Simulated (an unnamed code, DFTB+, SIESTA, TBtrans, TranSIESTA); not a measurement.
# Green-function transport: disilanedithiolate between two Au chains, part 3 of 5

Which level of theory is enough for the transmission of disilanedithiolate between two Au chains? The current runs along the third cell vector; the first and last atoms are layers of the leads.

SIESTA 5.4.2, TranSIESTA 5.4.2, TBtrans 5.4.2, the unnamed code and DFTB+ 25.1; PBE, numerical atomic orbitals (DZP), PseudoDojo norm-conserving files converted to PSML; other levels are named step by step (the session's first sound run).

So far. Step 2 (The electrode): SIESTA lists orbital radii in bohr. The longest on the lead's atoms, 6.13 bohr, is 3.24 Å, so two such orbitals overlap up to 6.49 Å; the nearest atoms of layers two apart are 10.40 Å apart. The projectors of the pseudopotentials let the Hamiltonian reach a little farther than the overlap. Step 3 (The junction at zero bias, case PBE, DZP): The open region is not held to a fixed charge; it ends 0.013 electron over neutrality, which is small.

### 4. T(E) at 0 V, case PBE, DZP

This step: PBE, numerical atomic orbitals (DZP), PseudoDojo norm-conserving files converted to PSML; open system by non-equilibrium Green functions (TBtrans 5.4.2).

T(E) comes from the Green function of the saved Hamiltonian with both leads attached, energy by energy.

File TBT.fdf:

```
TS.Voltage 0 eV
%block TBT.k
  1 0 0 0.0
  0 1 0 0.0
  0 0 1 0.0
%endblock TBT.k
%block TBT.Contour.line
  from -2.0125 eV to 2.0125 eV
  delta 0.025 eV
  method mid-rule
%endblock TBT.Contour.line
TBT.T.Bulk true
TBT.DOS.Gf true
TBT.T.Eig 3
TBT.Elecs.Eta 0.0001 eV
TBT.DOS.A true
TBT.Current.Orb true
%include DEV.fdf
```

Started as:

```
OMP_NUM_THREADS=1 tbtrans TBT.fdf > dzp.tbt0.out
```

Numbers of over 12 decimals in the logs are rounded to 6 here.

Log:

```text
[set-up: chosen lines alone; mixer, timer, moment and ruler lines and repeats of a warning are left out throughout]
                           *  WELCOME TO TBtrans  *
reinit: Reading from file TBT.fdf
reinit: System Label: DEV
tbt: Number of transport k-points = 1
tbt: Electronic temperature (reference)             =  300.0000 K
tbt: No applied bias
tbt:           >> Electrodes <<
tbt: >> Left
tbt:   Chemical shift                               =    0.000000 eV
tbt:   Electronic temperature                       =  300.000000 K
tbt:   Electrode self-energy imaginary Eta          =  0.1000E-03 eV
tbt: >> Right
tbt:   Chemical shift                               =    0.000000 eV
tbt:   Electronic temperature                       =  300.000000 K
tbt:   Electrode self-energy imaginary Eta          =  0.1000E-03 eV
ts:              >> TBtrans contour <<
 Left principal cell is perfect!
 Right principal cell is perfect!
Region (12): [A]-device
  [ 4 -- 15 ]
  [ 1 -- 3 ]
  [ 4 -- 5 ]
  [ 16 -- 18 ]
  [ 14 -- 15 ]
Region (4): [TRI] device region
tbt: Estimated file size of DEV.TBT.nc: 8.007 MB
[...]
Currents (ensure entire Fermi function window):
Left -> Right, V [V] / I [A]:  0.00000     V /  0.00000     A
Left -> Right, V [V] / P [W]:  0.00000     V /  0.00000     W
```

This step gave:

| Property | Result |
| --- | --- |
| transmission at the Fermi level | 0.1624 |
| open channels of the lead | 0.9996 |
| conductance | 0.3775 G₀ |
| thermopower | 95.06 μV/K |

One spin. Table of transmission by energy, zero at the Fermi level:

energy (eV), transmission and a bar:
```
   -2.000       0.17 #####
   -1.900       0.08 ##
   -1.800       0.04 #
   -1.700       0.01 
   -1.650       0.97 #############################
   -1.600       0.27 ########
   -1.500       0.75 ######################
   -1.400       0.11 ###
   -1.300       0.09 ###
   -1.200       0.10 ###
   -1.100       0.15 ####
   -1.025       0.86 #########################
   -1.000       0.62 ##################
   -0.900       0.40 ############
   -0.800       0.32 #########
   -0.700       0.29 #########
   -0.600       0.33 ##########
   -0.500       0.41 ############
   -0.400       0.54 ################
   -0.300       0.75 ######################
   -0.200       0.97 #############################
   -0.150       1.02 ##############################
   -0.100       0.91 ###########################
    0.000       0.16 #####
    0.100       0.14 ####
    0.200       0.10 ###
    0.300       0.07 ##
    0.400       0.06 #
    0.500       0.05 #
    0.600       0.04 #
    0.700       0.03 #
    0.800       0.03 #
    0.900       0.02 
    1.000       0.02 
    1.100       0.02 
    1.200       0.02 
    1.300       0.01 
    1.400       0.01 
    1.500       0.01 
    1.600       0.01 
    1.700       0.01 
    1.800       0.01 
    1.900       0.01 
    2.000       0.01
```

Mulliken DOS an atom, one spin over height of the atomic layer and energy from the Fermi level.

log10 of the mean of each cell in states/eV. Values, 12 rows by 10 columns:
```
-1.3 -1.0 -1.5 -2.3 -3.6 -2.0 -3.3 -1.4 -1.0 -1.3
-1.4 -1.0 -1.4 -2.3 -3.6 -2.0 -3.2 -1.3 -0.9 -1.3
-1.4 -1.0 -1.3 -2.2 -3.5 -1.9 -3.0 -1.2 -0.9 -1.4
-1.2 -0.9 -1.2 -2.1 -3.4 -1.8 -2.8 -1.1 -0.8 -1.3
-0.9 -0.9 -1.1 -2.0 -3.2 -1.7 -2.5 -0.9 -0.7 -1.0
-0.5 -0.8 -0.7 -1.6 -2.6 -1.5 -1.9 -0.5 -0.6 -0.5
 0.1  0.0  0.3 -0.7 -1.0 -1.0 -1.4  0.1 -0.2  0.1
 0.2 -0.2 -0.3 -1.3 -1.7 -1.3 -1.8 -0.2 -0.2  0.2
 0.7  0.2 -0.1 -1.0 -1.4 -1.1 -1.4 -0.1  0.1  0.8
 0.6  0.0 -0.4 -1.3 -1.9 -1.1 -1.3 -0.2  0.1  0.4
-0.2  0.5 -0.6 -1.2 -1.8 -1.2 -2.0 -0.6  0.3 -0.2
-0.2  0.2 -0.5 -1.2 -1.6 -1.3 -1.8 -0.9  0.3 -0.4
```
Columns: height of the atomic layer (Å) from 9.1 to 23.2 (not evenly spaced); rows upwards: energy from the Fermi level (eV) from -2 to 2.

One spin. The open channels of the lead by energy, zero at the Fermi level:

| energy (eV) | open channels of the lead |
| --- | --- |
| -2.000 | 3.00 |
| -1.900 | 3.00 |
| -1.800 | 3.00 |
| -1.700 | 3.00 |
| -1.600 | 3.00 |
| -1.500 | 3.00 |
| -1.400 | 3.00 |
| -1.300 | 3.00 |
| -1.200 | 3.00 |
| -1.100 | 4.99 |
| -1.000 | 5.99 |
| -0.900 | 5.99 |
| -0.800 | 5.99 |
| -0.700 | 4.00 |
| -0.600 | 4.00 |
| -0.500 | 4.00 |
| -0.400 | 4.00 |
| -0.300 | 4.00 |
| -0.200 | 4.00 |
| -0.100 | 3.00 |
| 0.000 | 1.000 |
| 0.100 | 1.000 |
| 0.200 | 1.000 |
| 0.300 | 1.000 |
| 0.400 | 1.000 |
| 0.500 | 1.000 |
| 0.600 | 1.000 |
| 0.700 | 1.000 |
| 0.800 | 1.000 |
| 0.900 | 1.000 |
| 1.000 | 1.000 |
| 1.100 | 1.000 |
| 1.200 | 1.000 |
| 1.300 | 1.000 |
| 1.400 | 1.000 |
| 1.500 | 1.000 |
| 1.600 | 1.000 |
| 1.700 | 1.000 |
| 1.800 | 1.000 |
| 1.900 | 1.000 |
| 2.000 | 1.000 |

The density of states, device has structure finer than the step of the table below, so its rows give means over 0.1 eV, whole bins alone (the curve runs from -2 to 2 eV). Peaks (eV: height): -1.65: 22.9, -1.50: 25.6, -1.02: 27.2, -0.03: 16.7.

One spin; device region. Density of states, device against energy, zero at the Fermi level; means over each step:

energy (eV), density of states, device (states/eV) and a bar:
```
     -1.9        5.0 ######
     -1.8        5.2 ######
     -1.7       10.4 #############
     -1.6        9.1 ############
     -1.5       12.7 ################
     -1.4        4.5 #####
     -1.3        3.9 #####
     -1.2        4.8 ######
     -1.1       14.1 ##################
     -1.0       22.9 ##############################
     -0.9       18.0 #######################
     -0.8       14.3 ##################
     -0.7        7.2 #########
     -0.6        5.7 #######
     -0.5        5.7 #######
     -0.4        5.8 #######
     -0.3        6.1 ########
     -0.2        6.5 ########
     -0.1        7.8 ##########
      0.0        7.4 #########
      0.1        1.8 ##
      0.2        1.4 #
      0.3        1.1 #
      0.4        0.9 #
      0.5        0.8 #
      0.6        0.7 
      0.7        0.6 
      0.8        0.6 
      0.9        0.5 
      1.0        0.5 
      1.1        0.5 
      1.2        0.5 
      1.3        0.5 
      1.4        0.4 
      1.5        0.4 
      1.6        0.4 
      1.7        0.4 
      1.8        0.4 
      1.9        0.4
```

The eigenchannel transmission by energy, zero at the Fermi level:

| energy (eV) | channel 1 | channel 2 | channel 3 |
| --- | --- | --- | --- |
| -2.000 | 0.166 | 0.00893 | 2.4e-5 |
| -1.900 | 0.0791 | 0.00294 | 1.0e-5 |
| -1.800 | 0.0378 | 0.00103 | 4.1e-5 |
| -1.700 | 0.00789 | 0.00162 | 2.3e-7 |
| -1.600 | 0.274 | 4.7e-4 | 6.5e-6 |
| -1.500 | 0.750 | 7.8e-4 | 1.6e-10 |
| -1.400 | 0.108 | 0.00149 | 2.8e-5 |
| -1.300 | 0.0917 | 0.00129 | 1.2e-4 |
| -1.200 | 0.0948 | 0.00137 | 3.0e-4 |
| -1.100 | 0.152 | 0.00189 | 5.8e-4 |
| -1.000 | 0.606 | 0.0169 | 6.6e-4 |
| -0.900 | 0.387 | 0.00700 | 1.0e-3 |
| -0.800 | 0.317 | 0.00335 | 0.00124 |
| -0.700 | 0.290 | 0.00268 | 8.6e-4 |
| -0.600 | 0.329 | 0.00346 | 3.5e-4 |
| -0.500 | 0.405 | 0.00459 | 1.3e-4 |
| -0.400 | 0.536 | 0.00620 | 4.1e-5 |
| -0.300 | 0.737 | 0.00871 | 1.2e-5 |
| -0.200 | 0.956 | 0.0131 | 3.9e-6 |
| -0.100 | 0.887 | 0.0191 | 2.6e-8 |
| 0.000 | 0.162 | 1.2e-7 | 5.2e-13 |
| 0.100 | 0.142 | 1.3e-10 | 3.7e-14 |
| 0.200 | 0.1000 | 7.4e-12 | 1.0e-14 |
| 0.300 | 0.0746 | 9.6e-13 | 4.0e-15 |
| 0.400 | 0.0579 | 2.0e-13 | 1.9e-15 |
| 0.500 | 0.0463 | 5.2e-14 | 1.0e-15 |
| 0.600 | 0.0379 | 1.7e-14 | 6.1e-16 |
| 0.700 | 0.0316 | 6.8e-15 | 3.8e-16 |
| 0.800 | 0.0267 | 3.1e-15 | 2.5e-16 |
| 0.900 | 0.0229 | 1.6e-15 | 1.7e-16 |
| 1.000 | 0.0199 | 8.8e-16 | 1.2e-16 |
| 1.100 | 0.0175 | 5.5e-16 | 8.8e-17 |
| 1.200 | 0.0155 | 3.8e-16 | 6.6e-17 |
| 1.300 | 0.0139 | 2.8e-16 | 5.2e-17 |
| 1.400 | 0.0125 | 2.2e-16 | 4.1e-17 |
| 1.500 | 0.0114 | 1.9e-16 | 3.4e-17 |
| 1.600 | 0.0104 | 1.6e-16 | 2.8e-17 |
| 1.700 | 0.00963 | 1.5e-16 | 2.5e-17 |
| 1.800 | 0.00894 | 1.5e-16 | 2.3e-17 |
| 1.900 | 0.00835 | 1.5e-16 | 2.0e-17 |
| 2.000 | 0.00784 | 1.5e-16 | 1.8e-17 |

The conductance is 0.378 G0. That is a thermal mean; T at the Fermi level itself gives 0.162 G0. By hand: With G0 = 2e²/h = 77.48 µS, G = 0.378 × 77.48 µS = 29.2 µS, a resistance of 34.2 kΩ.

### 5. The same cell by plane waves

This step: PBE, plane waves with PAW; transmission by layers (unnamed code).

Plane waves have no basis tied to the atoms, so this run checks the orbital bases from outside. It uses PAW potentials and a periodic cell whose end atoms stand for the leads. Level: PBE, plane waves with PAW; transmission by layers.

File input.yaml:

```yaml
crystal:
  lattice:
    - [12.6901332633, 0.0, 0.0]
    - [0.0, 10.730469632, 0.0]
    - [0.0, 0.0, 32.3138109471]
  atoms:
    - { symbol: Au, position: [0.5, 0.5, 0.0402304761] }
    - { symbol: Au, position: [0.5, 0.5, 0.1206914284] }
    - { symbol: Au, position: [0.5, 0.5, 0.2011523807] }
    - { symbol: Au, position: [0.5, 0.5, 0.2816133329] }
    - { symbol: Au, position: [0.5, 0.5, 0.3620742852] }
    - { symbol: S, position: [0.604249956, 0.512332781, 0.4220403159] }
    - { symbol: H, position: [0.488722643, 0.69712416, 0.4724108382] }
    - { symbol: Si, position: [0.536596666, 0.57252033, 0.4796171455] }
    - { symbol: H, position: [0.45004063, 0.484182768, 0.4897944269] }
    - { symbol: H, position: [0.743895518, 0.670448961, 0.5232470813] }
    - { symbol: Si, position: [0.659505559, 0.578119992, 0.5321835979] }
    - { symbol: H, position: [0.708705591, 0.45360394, 0.5381526808] }
    - { symbol: S, position: [0.588090492, 0.628380554, 0.5902328455] }
    - { symbol: Au, position: [0.5, 0.5, 0.6379257148] }
    - { symbol: Au, position: [0.5, 0.5, 0.7183866671] }
    - { symbol: Au, position: [0.5, 0.5, 0.7988476193] }
    - { symbol: Au, position: [0.5, 0.5, 0.8793085716] }
    - { symbol: Au, position: [0.5, 0.5, 0.9597695239] }
kpoints:
  mp_grid: { grid: [1, 1, 3] }
hamiltonian:
  xc: pbe
scf:
  occupations: { method: fermi_dirac, width: 0.05 }
output:
  transmission:
    leads: [[0, 1]]
    e_range: [-2.0, 2.0]
    de: 0.05
    kmesh: [1, 1]
    reduced_basis: true
  write_potential: true
  write_density: true
  volumetric_format: npy
```

Started as:

```
dft run input.yaml --threads 1 --pin off --max-ram 4096MiB --backend cpu --events-out ev --progress --plain --runs-dir out
```

Log:

```text
Engine: dft, x86_64-unknown-linux-gnu
Pseudopotentials: kind: paw
Pseudopotential: Au, paw, valence charge 19, recommended cutoff 420 eV (normal), Au.paw
Pseudopotential: S, paw, valence charge 6, recommended cutoff 420 eV (normal), S.paw
Pseudopotential: H, paw, valence charge 1, recommended cutoff 420 eV (normal), H.paw
Pseudopotential: Si, paw, valence charge 4, recommended cutoff 420 eV (normal), Si.paw
Functional definition: PBE
  parameter kappa = 0.804
  parameter beta = 0.066725
  exchange = pbe_x(kappa = kappa, mu = beta*pi^2/3)
  correlation = pbe_c(beta = beta)
Error: memory limit exceeded: the `transmission` phase of `transmission` needs 5.71 GiB against the run's memory maximum of 4.00 GiB; largest carriers: transmission 4.97 GiB, source scf tables 0.45 GiB, unmodelled-tail allowance 0.28 GiB, source scf state 0.01 GiB; the layers of output.transmission grow with the square of the cell's cross-section: a lower cutoff or a narrower output.transmission.e_range takes less, and so, most of all in a narrow cell, does a wider de; where no e_range is typed, a fill by count is planned with a gap of 40 thermal energies
with nothing else changed it takes a maximum of at least 5.72 GiB, with nothing to spare, and 6.29 GiB leaves up to a tenth: --max-ram 6.29GiB where that set the maximum, else more of the term that did, and with no share typed, where 6.29 GiB is over 0.88 of the host's memory or its container's limit, a share of 0.88 or more that holds the maximum too (--max-ram-frac F), where one does; The budget is ten elevenths of [...]
`transmission` follows the SCF: where the deck gives it k-points, a mesh or a band count of its own, those are what to reduce (not on a resume, whose deck is fixed)
```

Run time: 3 s. Hardware: 1 thread; peak memory 0.38 GiB.

The input was rejected at the start.

The program's message: “Error: memory limit exceeded: the `transmission` phase of `transmission` needs 5.71 GiB against the run's memory maximum of 4.00 GiB; largest carriers: transmission 4.97 GiB, source scf tables 0.45 Gi …”

### 6. The junction at zero bias, case basis SZP

This step: PBE, numerical atomic orbitals (SZP), PseudoDojo norm-conserving files converted to PSML; open system by non-equilibrium Green functions (TranSIESTA 5.4.2).

Changed here: basis SZP. A smaller basis is cheaper as a rule and a larger one more complete; the conductance shows what that is worth. The electrode was run again at this level first.

File DEV.fdf:

```
SystemLabel DEV
NumberOfAtoms 18
NumberOfSpecies 4
%block ChemicalSpeciesLabel
  1 79 Au
  2 16 S
  3 1 H
  4 14 Si
%endblock ChemicalSpeciesLabel
LatticeConstant 1.0 Ang
%block LatticeVectors
  12.690133 0.000000 0.000000
  0.000000 10.730470 0.000000
  0.000000 0.000000 32.313811
%endblock LatticeVectors
AtomicCoordinatesFormat Ang
%block AtomicCoordinatesAndAtomicSpecies
  6.345067 5.365235 1.300000 1
  6.345067 5.365235 3.900000 1
  6.345067 5.365235 6.500000 1
  6.345067 5.365235 9.100000 1
  6.345067 5.365235 11.700000 1
  7.668012 5.497571 13.637731 2
  6.201955 7.480470 15.265395 3
  6.809483 6.143412 15.498258 4
  5.711076 5.195508 15.827125 3
  9.440133 7.194232 16.908107 3
  8.369213 6.203499 17.196880 4
  8.993568 4.867383 17.389764 3
  7.462947 6.742818 19.072673 2
  6.345067 5.365235 20.613811 1
  6.345067 5.365235 23.213811 1
  6.345067 5.365235 25.813811 1
  6.345067 5.365235 28.413811 1
  6.345067 5.365235 31.013811 1
%endblock AtomicCoordinatesAndAtomicSpecies
XC.Functional GGA
XC.Authors PBE
PAO.BasisSize SZP
PAO.EnergyShift 0.01 Ry
PAO.SplitNorm 0.15
Mesh.Cutoff 300 Ry
ElectronicTemperature 300 K
Spin non-polarized
MaxSCFIterations 200
SCF.MustConverge true
SCF.DM.Tolerance 0.002
SCF.H.Tolerance 0.03 eV
TS.SCF.DM.Tolerance 0.0001
TS.SCF.H.Tolerance 2.205e-04 Ry
SCF.Mixer.Method Pulay
SCF.Mixer.Weight 0.1
SCF.Mixer.History 10
WriteMullikenPop 1
%block kgrid.MonkhorstPack
  1 0 0 0.0
  0 1 0 0.0
  0 0 5 0.0
%endblock kgrid.MonkhorstPack
%block TS.Elecs
  Left
  Right
%endblock TS.Elecs
%block TS.Elec.Left
  HS ELEC.TSHS
  chemical-potential Left
  semi-inf-direction -A3
  electrode-position 1
  bulk true
  Eta 0.0001 eV
  Out-of-core true
  tbt.Out-of-core false
%endblock TS.Elec.Left
%block TS.Elec.Right
  HS ELEC.TSHS
  chemical-potential Right
  semi-inf-direction +A3
  electrode-position end -1
  bulk true
  Eta 0.0001 eV
  Out-of-core true
  tbt.Out-of-core false
%endblock TS.Elec.Right
%block TS.ChemPots
  Left
  Right
%endblock TS.ChemPots
%block TS.ChemPot.Left
  mu V/2
  contour.eq
    begin
      C-Left
      T-Left
    end
%endblock TS.ChemPot.Left
%block TS.Contour.C-Left
  part circle
  from -130.0 eV + V/2 to -10 kT + V/2
  points 40
  method g-legendre
%endblock TS.Contour.C-Left
%block TS.Contour.T-Left
  part tail
  from prev to inf
  points 10
  method g-fermi
%endblock TS.Contour.T-Left
%block TS.ChemPot.Right
  mu -V/2
  contour.eq
    begin
      C-Right
      T-Right
    end
%endblock TS.ChemPot.Right
%block TS.Contour.C-Right
  part circle
  from -130.0 eV - V/2 to -10 kT - V/2
  points 40
  method g-legendre
%endblock TS.Contour.C-Right
%block TS.Contour.T-Right
  part tail
  from prev to inf
  points 10
  method g-fermi
%endblock TS.Contour.T-Right
TS.Elecs.Neglect.Principal true
TS.Contours.Eq.Pole 2.5 eV
%block TS.Contours.nEq
  neq
%endblock TS.Contours.nEq
%block TS.Contour.nEq.neq
  part line
  from -|V|/2 - 5 kT to |V|/2 + 5 kT
  delta 0.02 eV
  method mid-rule
%endblock TS.Contour.nEq.neq
Diag.ParallelOverK true
SaveElectrostaticPotential true
DM.UseSaveDM true
SolutionMethod transiesta
TS.Voltage 0 eV
TS.SCF.dQ.Converge false
TS.Contours.nEq.Eta 0.005 eV
```

Started as:

```
OMP_NUM_THREADS=1 siesta DEV.fdf > szp.scf0.out
```

Log:

```text
[...]
initatomlists: Number of atoms, orbitals, and projectors:     18   182   342
siesta: k-grid: Number of k-points = 3
ts: Voltage                                         =    0.0000 Volts
Attempting to read DM, EDM from TSDE file... Failed...
Attempting to read DM from file... Failed...
InitMesh: MESH = 144 x 120 x 360 = 6220800
[...]
iscf     Eharris(eV)        E_KS(eV)     FreeEng(eV)     dDmax    Ef(eV) dHmax(eV)
[...]
ts-scf:   10   -48629.023189   -48629.029551   -48629.029551  0.000845 -4.056021  0.004832
[...]
ts-q:    99.561    56.504     0.486    56.505     0.484  0.879E-02
ts-scf:   13   -48629.031393   -48629.030893   -48629.030893  0.000040 -4.056021  0.000322
[...]
SCF Convergence by DM+H criterion
max |DM_out - DM_in|         :     0.0000403538
max |H_out - H_in|      (eV) :     0.0003216684
     Q(TS) - Q(dev)          :     0.0087923998
SCF cycle converged after 13 iterations
Total charge                  [Q]  :    214.00879
Excess charge                [dQ]  :  8.79240E-03
siesta:         Total =  -41170.437741
siesta:         Fermi =      -4.056021
dhscf: Vacuum level (max, mean) =    1.219514    0.343044 eV
Job completed
```

Numbers from this step:

* orbitals: 182
* excess charge of the open region: 0.00879 e

The open region is not held to a fixed charge; it ends 0.0088 electron over neutrality, which is small. The largest force on an atom between the electrode layers and over 3 Å from them is 1.4 eV/Å, so this geometry lies well off its minimum at this level.

### 7. T(E) at 0 V, case basis SZP

This step: PBE, numerical atomic orbitals (SZP), PseudoDojo norm-conserving files converted to PSML; open system by non-equilibrium Green functions (TBtrans 5.4.2).

TBT.fdf is that of step 4.

Started as:

```
OMP_NUM_THREADS=1 tbtrans TBT.fdf > szp.tbt0.out
```

Log:

```text
[set-up: chosen lines alone; mixer, timer, moment and ruler lines and repeats of a warning are left out throughout]
                           *  WELCOME TO TBtrans  *
reinit: Reading from file TBT.fdf
reinit: System Label: DEV
tbt: Number of transport k-points = 1
tbt: Electronic temperature (reference)             =  300.0000 K
tbt: No applied bias
tbt:           >> Electrodes <<
tbt: >> Left
tbt:   Chemical shift                               =    0.000000 eV
tbt:   Electronic temperature                       =  300.000000 K
[...]
tbt:   Electronic temperature                       =  300.000000 K
tbt:   Electrode self-energy imaginary Eta          =  0.1000E-03 eV
ts:              >> TBtrans contour <<
 Left principal cell is perfect!
 Right principal cell is perfect!
Region (12): [A]-device
  [ 4 -- 15 ]
  [ 1 -- 3 ]
  [ 4 -- 5 ]
  [ 16 -- 18 ]
  [ 14 -- 15 ]
Region (4): [TRI] device region
tbt: Estimated file size of DEV.TBT.nc: 4.330 MB
[...]
Currents (ensure entire Fermi function window):
Left -> Right, V [V] / I [A]:  0.00000     V /  0.00000     A
Left -> Right, V [V] / P [W]:  0.00000     V /  0.00000     W
```

One spin. Transmission against energy, zero at the Fermi level:

| energy (eV) | transmission |
| --- | --- |
| -2.000 | 0.0591 |
| -1.900 | 0.0333 |
| -1.800 | 0.00646 |
| -1.700 | 0.725 |
| -1.675 | 0.776 |
| -1.600 | 0.231 |
| -1.500 | 0.882 |
| -1.400 | 0.120 |
| -1.300 | 0.114 |
| -1.200 | 0.143 |
| -1.100 | 0.170 |
| -1.000 | 0.262 |
| -0.900 | 0.523 |
| -0.875 | 0.551 |
| -0.800 | 0.465 |
| -0.700 | 0.311 |
| -0.600 | 0.384 |
| -0.500 | 0.521 |
| -0.400 | 0.722 |
| -0.300 | 0.914 |
| -0.250 | 0.952 |
| -0.200 | 0.928 |
| -0.100 | 0.738 |
| 0.000 | 0.101 |
| 0.100 | 0.102 |
| 0.200 | 0.0844 |
| 0.300 | 0.0695 |
| 0.400 | 0.0576 |
| 0.500 | 0.0482 |
| 0.600 | 0.0407 |
| 0.700 | 0.0348 |
| 0.800 | 0.0301 |
| 0.900 | 0.0263 |
| 1.000 | 0.0233 |
| 1.100 | 0.0208 |
| 1.200 | 0.0187 |
| 1.300 | 0.0169 |
| 1.400 | 0.0155 |
| 1.500 | 0.0142 |
| 1.600 | 0.0132 |
| 1.700 | 0.0123 |
| 1.800 | 0.0116 |
| 1.900 | 0.0109 |
| 2.000 | 0.0104 |

The conductance is 0.193 G0, 0.51 times that of the case PBE, DZP. That is a thermal mean; T at the Fermi level itself gives 0.101 G0.

[end of part 3 of 5]

[Logs are printed without paths, hosts, clocks, repeated set-up lines and the standing remarks that a program may print on its own settings, such as how far it seeks lower states.]

[Hosts, paths, dates, database ids (printed as entryN), source tags and the programs' standing remarks are cut or masked in the printed files.]

[The hand estimate by Mott's formula is printed only where it lies within 25 % of the full integral.]
